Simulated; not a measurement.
# Si2WN4 (MoSi2N4 type monolayer): band gap by G0W0 on PBEsol, part 3 of 3

Aim: the quasiparticle gap of Si2WN4 (MoSi2N4 type monolayer), starting from PBEsol.

PBEsol, then G0W0 on it, plane waves, PAW. Known limits of the many-body steps: not at the basis limit; coarse mesh for a sheet; no spin-orbit coupling.

So far. Step 3 (The PBEsol band structure): The gap is indirect, with the least direct gap 0.35 eV higher. Step 4 (The quasiparticle correction): The gap on the mesh goes from 2.09 eV to 3.05 eV, a correction of +0.96 eV. Between the two edge states, bare exchange in place of the xc potential would open the gap by 5.22 eV, and correlation takes back 4.27 eV.

## Step 4: The quasiparticle correction (continued)

Level of this step: G0W0 on PBEsol, plane waves, PAW; PAW set soft_1.

How the two edges are built up, in eV (the quasiparticle level is the starting level plus Σx plus Σc less Vxc):

```
 run               edge  start      Σx     Σc     Vxc     Z     QP
G0W0        valence top  -5.18  -20.63   1.08  -19.59  0.78  -5.13
G0W0  conduction bottom  -3.09  -16.72  -3.19  -20.91  0.78  -2.09
```

## Step 5: What spin-orbit coupling does to the gap

The many-body steps leave out spin-orbit coupling, so its effect is taken from a two-component run, with twice the bands.

This step: DFT, PBEsol with spin-orbit coupling, plane waves, PAW; PAW set soft_1.

File input.yaml:

```yaml
crystal:
  lattice:
    - [2.8833109625, 0.0, 0.0]
    - [-1.4416554812, 2.4970205405, 0.0]
    - [0.0, 0.0, 37.1]
  atoms:
    - { symbol: W, position: [0.0, 0.0, 0.5] }
    - { symbol: "N", position: [0.3333333333, 0.6666666667, 0.5334937754] }
    - { symbol: "N", position: [0.3333333333, 0.6666666667, 0.4665062246] }
    - { symbol: Si, position: [0.3333333333, 0.6666666667, 0.5802640851] }
    - { symbol: Si, position: [0.3333333333, 0.6666666667, 0.4197359149] }
    - { symbol: "N", position: [0.6666666667, 0.3333333333, 0.5939483431] }
    - { symbol: "N", position: [0.6666666667, 0.3333333333, 0.4060516569] }
  periodic: [true, true, false]
kpoints:
  mp_grid: { grid: [9, 9, 1] }
  band_path:
    path: [[0.0, 0.0, 0.0], [0.5, 0.0, 0.0], [0.3333333333, 0.3333333333, 0.0]]
    npoints: 1
hamiltonian:
  xc: pbesol
  pseudopotentials: { kind: paw_fr, paw: { folder: soft_1 }, xc_functional: pbe }
scf:
  occupations: { method: fixed }
  n_extra_bands: 12
magnetization:
  noncollinear: true
  spin_orbit: true
output:
  eigenvalues: true
  forces: true
  stress: true
```

Run with:

```sh
$ dft run input.yaml --threads 2 --pin off --max-ram 92160MiB --backend cuda --events-out ev --progress --plain --runs-dir out --devices 1 --max-vram 13GiB
```

Numbers of over 12 decimals in the logs are rounded to 6 here.

Log:

```text
[...]
GPUs: using 1 of 1 available (devices: 1).
[...]
non-collinear run that drives no moment, with spin-orbit: no starting moment large enough to seed its density (crystal.atoms[].spin), no starting occupations that ask for one, no magnetisation constraint and no magnetic field, so the semilocal B_xc is pinned to zero
[...]
GPU FFT provider: cuFFT
GPU libraries: cuBLAS 13.8.2, cuFFT 12.4.0, cuSOLVER 12.3.4
Crystal: 7 atoms, lattice volume = 267.108 Å³
Basis set: ecut = 420 eV, 5223 PW (Γ), exchange–correlation on 40×40×500 points (8 copies of the dense FFT grid, shifted against one another)
Bands: 54, of which v1, the nominal top of the filled ones, is band 42 counted from 1 (41 counted from 0)
Symmetry: 12 space group operations + 12 with time reversal
[...]
k-points: 12 of 81 (time reversal used)
Projection manifold: j_resolved (fully-relativistic pseudo-atomic orbitals)
[...]
GPU buffer pool allocated for 100000 grid points (all kernels)
[...]
SCF iter   1: F=—  HF=-13053.272789 eV  |F-HF|=—  |Δ(HF+E_count)|=         —  Δρ=9.06e-2  dr2=2.40e1  dr2_m=0.00e0 (ungated)  ethr=3.10e-3  |M|=0.00e0 ∫|m|=0.00e0 μB  |m|>n=0.0e0 m-floor=0.0e0 τ_xc=0.0e0  β_m=0.30  ⟨swp⟩=8.6  Hψ=4751  notcnv=0  defer=92
[...]
spin=Noncollinear: Resta preconditioning applied to the charge; magnetization (m_x, m_y, m_z) channels mix plain (no charge-response kernel on spin).
[...]
site 2: m = (+0.0000, +0.0000, +0.0000) μB, |m| = 0.0000 μB  (R = 0.72 Å)
  site 3: m = (+0.0000, +0.0000, +0.0000) μB, |m| = 0.0000 μB  (R = 0.72 Å)
  site 4: m = (+0.0000, +0.0000, +0.0000) μB, |m| = 0.0000 μB  (R = 0.72 Å)
  site 5: m = (+0.0000, +0.0000, +0.0000) μB, |m| = 0.0000 μB  (R = 0.72 Å)
  site 6: m = (+0.0000, +0.0000, +0.0000) μB, |m| = 0.0000 μB  (R = 0.72 Å)
Free energy (F): -13046.204616 eV
[...]
Internal energy: -13046.204616 eV  (E = F + TS)
E sigma→0 (E₀):  -13046.204616 eV
Fermi energy:    -5.179129 eV
[...]
--- Forces (eV/Å), atoms counted from 1 ---
  atom   1  W     -0.00000000     0.00000000     0.00000000
  atom   2  N      0.00000000    -0.00000000     0.01689967
  atom   3  N      0.00000000    -0.00000000    -0.01689967
  atom   4  Si     0.00000000    -0.00000000     0.08066653
  atom   5  Si     0.00000000    -0.00000000    -0.08066653
  atom   6  N      0.00000000     0.00000000     0.03777098
  atom   7  N      0.00000000     0.00000000    -0.03777098
  max |Σ_I F_I| component: 4.19e-16 eV/Å
--- 2D stress c σ (N/m, compression-positive) ---
        3.204059      -0.000000       0.000000
       -0.000000       3.204059       0.000000
        0.000000       0.000000       0.000000
  P = ½ c Tr σ = 3.2041 N/m
--- Band table (eV; the first three rows and the last of 12) ---
  k-point 0: bands = [... 38 lower, -7.8828, -7.8828, -5.1791, -5.1791, -2.4017, -2.4017, -2.0557, -2.0557, ... 8 higher]
  k-point 1: bands = [... 38 lower, -7.6943, -7.6943, -5.4702, -5.4702, -2.5229, -2.5229, -2.1461, -2.1461, ... 8 higher]
  k-point 2: bands = [... 38 lower, -7.7964, -7.7964, -6.2819, -6.2819, -2.3691, -2.3691, -2.0385, -2.0385, ... 8 higher]
  k-point 11: bands = [... 38 lower, -7.7878, -7.6918, -5.7176, -5.3198, -3.1014, -3.0934, -0.7003, -0.2389, ... 8 higher]
  ° read free of the cell's end (the report's vacuum.weakly_bound_levels)
[key lines of the parts left out:]
SCF converged after 10 iterations
Magnetization: |M| = 0.0000 μB,  M = (+0.0000, +0.0000, +0.0000) μB
```

It took 10 s on 1 × NVIDIA H100 80GB HBM3 (shared by 6 runs) with 2 threads of AMD EPYC 7R13 (Zen 3), shared host; peak memory 1 GiB.

This step gave:

| Property | Result |
| --- | --- |
| gap | 2.078 eV |
| valence top at | Γ |
| conduction bottom at | K |
| least direct gap | 2.218 eV |
| cell height | 37.1 Å |
| thickness between outer atoms | 6.971 Å |
| ionisation potential (top face) | 5.179 eV |
| electron affinity (top face) | 3.101 eV |

The gap stands −0.01 eV against PBEsol.

With spin-orbit coupling the PBEsol gap goes from 2.092 eV to 2.078 eV, a change of −0.014 eV, read at the same corners and edge points and on the mesh. Added to the G0W0 gap, 3.048 eV, it gives 3.034 eV.

## Step 6: Summary of results

```
PBEsol gap                 : 2.09 eV, indirect
G0W0 gap on the mesh       : 3.05 eV, from k = Γ to k = (0.333, 0.333, 0.000)
with the spin-orbit change : 3.03 eV
GW settings                : 9×9×1 mesh, 317 empty bands, screening to 65 eV, PAW set soft_1 files
known limits               : not at the basis limit; coarse mesh for a sheet
```

The correction moves the gap on the mesh from 2.09 eV to 3.05 eV (+0.96 eV): the valence edge shifts by +0.05 eV and the conduction edge by +1.00 eV on the run's own scale; in a sheet such absolute shifts are far from their band limit. Z is 0.78 and 0.78 at the edges, as usual for well-defined quasiparticles. The GW step took 53 s, about 5.4 times the 9.7 s of the PBEsol step. The run is at finite bands, cutoff and mesh; with a second rung (152 bands and 36 eV gave 3.12 eV, 338 bands and 65 eV 3.05 eV), a line in one over the bands estimates the limit at 2.99 eV on this mesh. The mesh in the plane is coarse for a sheet; gap and any exciton binding can still move on denser ones.

[Paths, hosts, dates, memory and timing lines, banners, echoed tables and standing remarks are left out of the program output.]

[Logs are printed without paths, hosts, clocks, repeated set-up lines and the standing remarks that a program may print on its own settings, such as how far it seeks lower states.]

[Runs of the session that timed out or met a known fault of the program may be left out.]

[Cells called generated may have been cut or substituted from an entry of the Crystallography Open Database or the Materials Project.]

[Hosts, paths, dates, database ids (printed as entryN), source tags and the programs' standing remarks are cut or masked in the printed files.]
